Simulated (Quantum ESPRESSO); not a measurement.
# SiGe ([001] superlattice of 4 + 4 atomic layers, cell built by hand): band edges, effective masses and transport, part 6 of 8

Wanted: the gap, valleys, effective masses and constant-relaxation-time transport of SiGe ([001] superlattice of 4 + 4 atomic layers, cell built by hand).

Quantum ESPRESSO 7.5; DFT PBEsol, scalar-relativistic, plane waves, GBRV ultrasoft pseudopotentials.

So far, gap on the ground-state mesh (eV): step 2 (a first look on a coarse mesh) 0.418; step 3 (relaxing the structure) 0.257. The relaxed cell has a, b, c = 3.921, 3.919, 11.083 Å (conventional setting).

The structure was built from a prototype and need not be the compound's stable phase.

## (7) Locating the extrema

An extremum need not lie on a mesh point. Small steps around each candidate give slope and curvature, and a Newton step moves towards the true extremum.

File bands.in:

```
 &control
  verbosity = 'high'
    calculation='bands',
    prefix='x',
    outdir='./tmp',
    pseudo_dir='./pseudo',
 /
 &system
  nbnd = 50
    ibrav=0,
    nat=8,
    ntyp=2,
    ecutwfc=45.0,
    ecutrho=270.0,
    occupations='fixed',
 /
 &electrons
  diago_full_acc = .true.
  diago_thr_init = 1.0d-9
    conv_thr=1.0d-12,
    mixing_beta=0.7,
    electron_maxstep=100,
 /
ATOMIC_SPECIES
 Si     28.0850  Si.upf
 Ge     72.6300  Ge.upf
CELL_PARAMETERS angstrom
     3.921081601    0.000000000    0.000000000
     0.000000000    3.918567901    0.000000000
     0.000000000    0.000000000   11.083198521
ATOMIC_POSITIONS crystal
 Si     0.750000000   0.000000000   0.819696602
 Si     0.750000000   0.500000000   0.939731862
 Si     0.250000000   0.500000000   0.060268138
 Si     0.250000000   0.000000000   0.180303398
 Ge     0.750000000   0.000000000   0.304957532
 Ge     0.750000000   0.500000000   0.435214360
 Ge     0.250000000   0.500000000   0.564785640
 Ge     0.250000000   0.000000000   0.695042468
K_POINTS crystal
 19
   0.416666667  0.416666667  0.000000000 1
   0.446148842  0.416666667  0.000000000 1
   0.416666667  0.446129942  0.000000000 1
   0.416666667  0.416666667  0.083333333 1
   0.437513713  0.437500348  0.000000000 1
   0.437513713  0.395832985  0.000000000 1
   0.437513713  0.416666667  0.058925565 1
   0.437513713  0.416666667 -0.058925565 1
   0.416666667  0.437500348  0.058925565 1
   0.416666667  0.437500348 -0.058925565 1
   0.387184492  0.416666667  0.000000000 1
   0.416666667  0.387203392  0.000000000 1
   0.416666667  0.416666667 -0.083333333 1
   0.395819621  0.395832985  0.000000000 1
   0.395819621  0.437500348  0.000000000 1
   0.395819621  0.416666667 -0.058925565 1
   0.395819621  0.416666667  0.058925565 1
   0.416666667  0.395832985 -0.058925565 1
   0.416666667  0.395832985  0.058925565 1
```

Launch:

```sh
> OMP_NUM_THREADS=1 mpirun -n 4 pw.x -nk 4 -in bands.in > bands.out
```

Log:

```text
[banner, memory and clock lines left out]
Program PWSCF v.7.5

     Atomic positions and unit cell read from directory:
     ./tmp/x.save/

     Message from routine setup:
     using ibrav=0 with symmetry is DISCOURAGED, use correct ibrav instead

     G-vector sticks info

     bravais-lattice index     =            0
     lattice parameter (alat)  =       7.4098  a.u.
     unit-cell volume          =    1149.1983 (a.u.)^3
     number of atoms/cell      =            8
     number of atomic types    =            2
     number of electrons       =        72.00
     number of Kohn-Sham states=           50
     kinetic-energy cutoff     =      45.0000  Ry
     charge density cutoff     =     270.0000  Ry
     Exchange-correlation= SLA  PW   PSX  PSC
                           (   1   4  10   8   0   0   0)

     celldm(1)=   7.409770  celldm(2)=   0.000000  celldm(3)=   0.000000
     celldm(4)=   0.000000  celldm(5)=   0.000000  celldm(6)=   0.000000

     crystal axes: (cart. coord. in units of alat)
               a(1) = (   1.000000   0.000000   0.000000 )
               a(2) = (   0.000000   0.999359   0.000000 )
               a(3) = (   0.000000   0.000000   2.826567 )

     reciprocal axes: (cart. coord. in units 2 pi/alat)
               b(1) = (  1.000000  0.000000  0.000000 )
               b(2) = (  0.000000  1.000641  0.000000 )
               b(3) = (  0.000000  0.000000  0.353786 )

     PseudoPot. # 1 for Si read from file:
     ./pseudo/Si.upf
     Pseudo is Ultrasoft + core correction, Zval =  4.0
     Using radial grid of  899 points,  6 beta functions with:
                l(1) =   0
                l(2) =   0
                l(3) =   1
                l(4) =   1
                l(5) =   2
                l(6) =   2
     Q(r) pseudized with  8 coefficients,  rinner =    0.900   0.900   0.900
                                                       0.900   0.900

     PseudoPot. # 2 for Ge read from file:
     ./pseudo/Ge.upf
     Pseudo is Ultrasoft + core correction, Zval = 14.0
     Using radial grid of  873 points,  6 beta functions with:
                l(1) =   0
                l(2) =   0
                l(3) =   1
                l(4) =   1
                l(5) =   2
                l(6) =   2
     Q(r) pseudized with  8 coefficients,  rinner =    1.400   1.400   1.400
                                                       1.400   1.400

     atomic species   valence    mass     pseudopotential
     Si                4.00    28.08500     Si( 1.00)
     Ge               14.00    72.63000     Ge( 1.00)

      8 Sym. Ops., with inversion, found ( 4 have fractional translation)

   Cartesian axes

     site n.     atom                  positions (alat units)
         1        Si     tau(   1) = (   0.7500000   0.0000000   2.3169271  )
         2        Si     tau(   2) = (   0.7500000   0.4996795   2.6562147  )
         3        Si     tau(   3) = (   0.2500000   0.4996795   0.1703519  )
         4        Si     tau(   4) = (   0.2500000   0.0000000   0.5096396  )
         5        Ge     tau(   5) = (   0.7500000   0.0000000   0.8619828  )
         6        Ge     tau(   6) = (   0.7500000   0.4996795   1.2301624  )
         7        Ge     tau(   7) = (   0.2500000   0.4996795   1.5964043  )
         8        Ge     tau(   8) = (   0.2500000   0.0000000   1.9645839  )

   Crystallographic axes

     site n.     atom                  positions (cryst. coord.)
         1        Si     tau(   1) = (  0.7500000  0.0000000  0.8196966  )
         2        Si     tau(   2) = (  0.7500000  0.5000000  0.9397319  )
         3        Si     tau(   3) = (  0.2500000  0.5000000  0.0602681  )
         4        Si     tau(   4) = (  0.2500000  0.0000000  0.1803034  )
         5        Ge     tau(   5) = (  0.7500000  0.0000000  0.3049575  )
         6        Ge     tau(   6) = (  0.7500000  0.5000000  0.4352144  )
         7        Ge     tau(   7) = (  0.2500000  0.5000000  0.5647856  )
         8        Ge     tau(   8) = (  0.2500000  0.0000000  0.6950425  )

     number of k points=    19
                       cart. coord. in units 2pi/alat
        k(    1) = (   0.4166667   0.4169340   0.0000000), wk =   0.1052632
        k(    2) = (   0.4461488   0.4169340   0.0000000), wk =   0.1052632
        k(    3) = (   0.4166667   0.4464161   0.0000000), wk =   0.1052632
        k(    4) = (   0.4166667   0.4169340   0.0294822), wk =   0.1052632
        k(    5) = (   0.4375137   0.4377810   0.0000000), wk =   0.1052632
        k(    6) = (   0.4375137   0.3960869   0.0000000), wk =   0.1052632
        [...]

                       cryst. coord.
        k(    1) = (   0.4166667   0.4166667   0.0000000), wk =   0.1052632
        k(    2) = (   0.4461488   0.4166667   0.0000000), wk =   0.1052632
        k(    3) = (   0.4166667   0.4461299   0.0000000), wk =   0.1052632
        k(    4) = (   0.4166667   0.4166667   0.0833333), wk =   0.1052632
        k(    5) = (   0.4375137   0.4375003   0.0000000), wk =   0.1052632
        k(    6) = (   0.4375137   0.3958330   0.0000000), wk =   0.1052632
        [...]

     Dense  grid:    86217 G-vectors     FFT dimensions: (  40,  40, 120)

     Smooth grid:    46865 G-vectors     FFT dimensions: (  32,  32,  90)

     Dynamical RAM for                 wfc:       4.47 MB

     Dynamical RAM for     wfc (w. buffer):       4.47 MB

     Dynamical RAM for           str. fact:       2.63 MB

     Dynamical RAM for           local pot:       0.00 MB

     Dynamical RAM for          nlocal pot:      12.87 MB

     Dynamical RAM for                qrad:       2.64 MB

     Dynamical RAM for          rho,v,vnew:       8.34 MB

     Dynamical RAM for           G-vectors:       5.29 MB

     Dynamical RAM for          h,s,v(r/c):       0.46 MB

     Dynamical RAM for          <psi|beta>:       0.11 MB

     Dynamical RAM for                 psi:       8.94 MB

     Dynamical RAM for                hpsi:       8.94 MB

     Dynamical RAM for                spsi:       8.94 MB

     Dynamical RAM for      wfcinit/wfcrot:       9.00 MB

     Dynamical RAM for           addusdens:      63.48 MB

     The potential is recalculated from file :
     ./tmp/x.save/charge-density

     Starting wfcs are   52 randomized atomic wfcs

     Band Structure Calculation
     Davidson diagonalization with overlap

     Computing kpt #:     1  of     5 on this pool

     Computing kpt #:     2  of     5 on this pool

     Computing kpt #:     3  of     5 on this pool

     Computing kpt #:     4  of     5 on this pool

     Computing kpt #:     5  of     5 on this pool

     ethr =  1.00E-09,  avg # of iterations = 35.8

     End of band structure calculation

          k = 0.4167 0.4169 0.0000 (  5868 PWs)   bands (ev):

   -17.2680 -17.2585 -17.2196 -17.2183 -17.1332 -17.1215 -17.1098 -17.1046
   -17.0843 -17.0571 -17.0346 -17.0321 -17.0273 -17.0197 -17.0170 -17.0120
   -16.9430 -16.9423 -16.9068 -16.9032  -2.3643  -1.8436  -1.5902  -1.0940
    -0.8942  -0.2956  -0.0639   0.4280   3.0289   3.0292   4.0586   4.0621
     4.1465   4.1467   4.4604   4.4610   7.7996   8.4160   8.5534   8.5585
    10.5888  10.6306  11.7950  11.8072  12.1281  12.1622  13.3943  13.4107
    15.2941  15.4459

          k = 0.4461 0.4169 0.0000 (  5868 PWs)   bands (ev):

   -17.2662 -17.2599 -17.2197 -17.2189 -17.1295 -17.1186 -17.1138 -17.1082
   -17.0783 -17.0607 -17.0343 -17.0327 -17.0258 -17.0190 -17.0187 -17.0139
   -16.9424 -16.9420 -16.9062 -16.9037  -2.1876  -1.7869  -1.4271  -1.0383
    -0.9506  -0.4648  -0.1341   0.2215   3.0641   3.0649   3.9997   4.0014
     4.1309   4.1598   4.4091   4.4175   7.8289   8.3275   8.3385   8.4240
    10.7919  10.8288  11.6505  11.6694  12.2206  12.2247  13.1182  13.1305
    15.5408  15.5585

          k = 0.4167 0.4464 0.0000 (  5866 PWs)   bands (ev):

   -17.2682 -17.2580 -17.2194 -17.2164 -17.1349 -17.1226 -17.1097 -17.1066
   -17.0822 -17.0530 -17.0341 -17.0329 -17.0268 -17.0212 -17.0164 -17.0133
   -16.9437 -16.9423 -16.9077 -16.9030  -2.1714  -1.7073  -1.5348  -1.2299
    -0.7415  -0.3889  -0.1957   0.2033   3.0648   3.0657   4.0009   4.0014
[...]
15.4979  15.9480

          k = 0.4167 0.4169 0.0295 (  5869 PWs)   bands (ev):

[...]
4.2009   4.2227   4.4333   4.4507   7.8445   8.3584   8.4497   8.7994
    10.1753  11.0693  11.3188  11.6713  12.2926  12.6324  12.9133  13.9078
    15.2943  15.4449

     [... levels at further points cut ...]
          k = 0.4167 0.3961 0.0208 (  5870 PWs)   bands (ev):

   -17.2678 -17.2589 -17.2199 -17.2198 -17.1321 -17.1202 -17.1099 -17.1027
   -17.0863 -17.0606 -17.0354 -17.0319 -17.0270 -17.0187 -17.0172 -17.0109
   -16.9435 -16.9411 -16.9060 -16.9033  -2.4951  -1.9584  -1.6679  -1.0354
    -0.9429  -0.2159   0.0467   0.5887   2.9758   3.0665   3.8795   4.1274
     4.2326   4.3014   4.4661   4.4948   7.8340   8.5149   8.5429   8.8808
    10.1784  10.7986  11.4070  11.9215  12.0966  12.6007  13.2574  13.9617
    15.0472  15.0649

     XML data file, pseudopotentials, collected wavefunctions
```

It took 19 s on 4 MPI ranks of Arm Neoverse V1, shared host; peak memory 0.13 GiB.

## (8) Locating the extrema

File bands.in:

```
 &control
  verbosity = 'high'
    calculation='bands',
    prefix='x',
    outdir='./tmp',
    pseudo_dir='./pseudo',
 /
 &system
  nbnd = 50
    ibrav=0,
    nat=8,
    ntyp=2,
    ecutwfc=45.0,
    ecutrho=270.0,
    occupations='fixed',
 /
 &electrons
  diago_full_acc = .true.
  diago_thr_init = 1.0d-9
    conv_thr=1.0d-12,
    mixing_beta=0.7,
    electron_maxstep=100,
 /
ATOMIC_SPECIES
 Si     28.0850  Si.upf
 Ge     72.6300  Ge.upf
CELL_PARAMETERS angstrom
     3.921081601    0.000000000    0.000000000
     0.000000000    3.918567901    0.000000000
     0.000000000    0.000000000   11.083198521
ATOMIC_POSITIONS crystal
 Si     0.750000000   0.000000000   0.819696602
 Si     0.750000000   0.500000000   0.939731862
 Si     0.250000000   0.500000000   0.060268138
 Si     0.250000000   0.000000000   0.180303398
 Ge     0.750000000   0.000000000   0.304957532
 Ge     0.750000000   0.500000000   0.435214360
 Ge     0.250000000   0.500000000   0.564785640
 Ge     0.250000000   0.000000000   0.695042468
K_POINTS crystal
 19
   0.413672422  0.413995732  0.000000000 1
   0.423499814  0.413995732  0.000000000 1
   0.413672422  0.423816824  0.000000000 1
   0.413672422  0.413995732  0.027777778 1
   0.420621438  0.420940293  0.000000000 1
   0.420621438  0.407051172  0.000000000 1
   0.420621438  0.413995732  0.019641855 1
   0.420621438  0.413995732 -0.019641855 1
   0.413672422  0.420940293  0.019641855 1
   0.413672422  0.420940293 -0.019641855 1
   0.403845030  0.413995732  0.000000000 1
   0.413672422  0.404174641  0.000000000 1
   0.413672422  0.413995732 -0.027777778 1
   0.406723407  0.407051172  0.000000000 1
   0.406723407  0.420940293  0.000000000 1
   0.406723407  0.413995732 -0.019641855 1
   0.406723407  0.413995732  0.019641855 1
   0.413672422  0.407051172 -0.019641855 1
   0.413672422  0.407051172  0.019641855 1
```

Log:

```text
[banner, memory and clock lines left out]
Program PWSCF v.7.5

     Atomic positions and unit cell read from directory:
     ./tmp/x.save/

     Message from routine setup:
     using ibrav=0 with symmetry is DISCOURAGED, use correct ibrav instead

     G-vector sticks info

     bravais-lattice index     =            0
     lattice parameter (alat)  =       7.4098  a.u.
     unit-cell volume          =    1149.1983 (a.u.)^3
     number of atoms/cell      =            8
     number of atomic types    =            2
     number of electrons       =        72.00
[...]
k = 0.4235 0.4143 0.0000 (  5868 PWs)   bands (ev):

[...]
15.3388  15.4255

          k = 0.4137 0.4241 0.0000 (  5868 PWs)   bands (ev):

[...]
15.3168  15.5612

          k = 0.4137 0.4143 0.0098 (  5871 PWs)   bands (ev):

[...]
15.2349  15.3823

     [... levels at further points cut ...]
          k = 0.4137 0.4073 0.0069 (  5869 PWs)   bands (ev):

[...]
4.2044   4.2284   4.4768   4.4792   7.8033   8.4644   8.5872   8.6975
    10.4240  10.6375  11.6841  11.9141  12.0687  12.2954  13.4072  13.6435
    15.1671  15.2517

     XML data file, pseudopotentials, collected wavefunctions
```

Wall time 19 s (4 MPI ranks); peak memory 0.13 GiB.

[end of part 6 of 8]

[Launcher and loader lines and one remark on files are left out of these logs.]

[Logs are printed without paths, hosts, clocks, repeated set-up lines and the standing remarks that a program may print on its own settings, such as how far it seeks lower states.]

[Hosts, paths, dates, database ids (printed as entryN), source tags and the programs' standing remarks are cut or masked in the printed files.]
